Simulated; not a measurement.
# 1T-SnO2 3 layers, AA: dipole of the cell against applied field, fitted and tested on a withheld row

System: 1T-SnO2 3 layers, AA, 6 O and 3 Sn in the cell. Cell as run: a = 3.214, b = 3.214, c = 29.130 Å, angles 90.0, 90.0, 120.0°, 9 atoms. From the study “3-layer 1T-SnO2 (AA) in a perpendicular field”.

Method: plane-wave DFT, PBE-D4, built-in PAW; response to a field along the normal, atoms held. The program's warnings: xc potential rough in thin density. Semilocal functionals give gaps that are too small, and excitons are not included. The field series itself is without spin-orbit coupling.

Computed values, one withheld:

```
applied field (V/Å)  dipole of the cell (e·Å)
              -0.25                   -0.1120
              -0.03                   -0.0134
                  0                    0.0000
               0.03                    0.0134
               0.15                         ?
               0.25                    0.1120
```

What dipole of the cell should the row at applied field = 0.15 V/Å hold? Fit a suitable law to the other rows.

**Law.** In a weak field the induced dipole is proportional to the field, so the points should lie on a straight line whose intercept is the permanent dipole. In symbols, p = c0 + c1 F, with dipole of the cell in e·Å.

**Fit.** Least squares on 5 rows: the means are 0 for F and -2.7756e-18 for the value; the sums about the means are Sxx = 0.1268 and Sxy = 0.056804. So c1 = Sxy/Sxx = 0.447981 and c0 = -2.7756e-18 − c1 × 0 = 0.

```
applied field (V/Å)  computed       fit  computed − fit
              -0.25   -0.1120  -0.11200         0.00000
              -0.03   -0.0134  -0.01344         0.00004
                  0    0.0000   0.00000         0.00000
               0.03    0.0134   0.01344        -0.00004
               0.25    0.1120   0.11200         0.00000
```

The slope, 0.448 e Å²/V, is the response of the cell; times 14.40 eV Å it is a polarisability volume α of 6.45 Å³. Over the cell's area of 8.947 Å², 4πα/A = 9.06 Å, which in a slab model is d (1 − 1/ε).

**Prediction.** At applied field = 0.15 V/Å the law predicts 0.06720 e·Å. The computed value is 0.0672 e·Å, within one unit of its last digit of the prediction. The row lies between fitted rows, so this is an interpolation. The miss is of the size of the rounding of the printed values.

Measured cost of this study's runs, whether or not they are used above (PBE-D4, SnO2, 9 atoms, k-mesh 18×18×1, cutoff 420 eV), all on 4 threads of AMD EPYC 9R14 (Zen 4), shared host:

| run | runs | wall time |
| --- | --- | --- |
| SCF, bands and DOS | 2 | 29 to 31 s each |
| SCF and bands | 4 | 14 s each |

[Logs are printed without paths, hosts, clocks, repeated set-up lines and the standing remarks that a program may print on its own settings, such as how far it seeks lower states.]

[Hosts, paths, dates, database ids (printed as entryN), source tags and the programs' standing remarks are cut or masked in the printed files.]

[Maps of the electrostatic potential energy from the program leave out the sawtooth potential of an applied field or a dipole correction, so their vacuum need not be flat; planar profiles and work functions include it.]
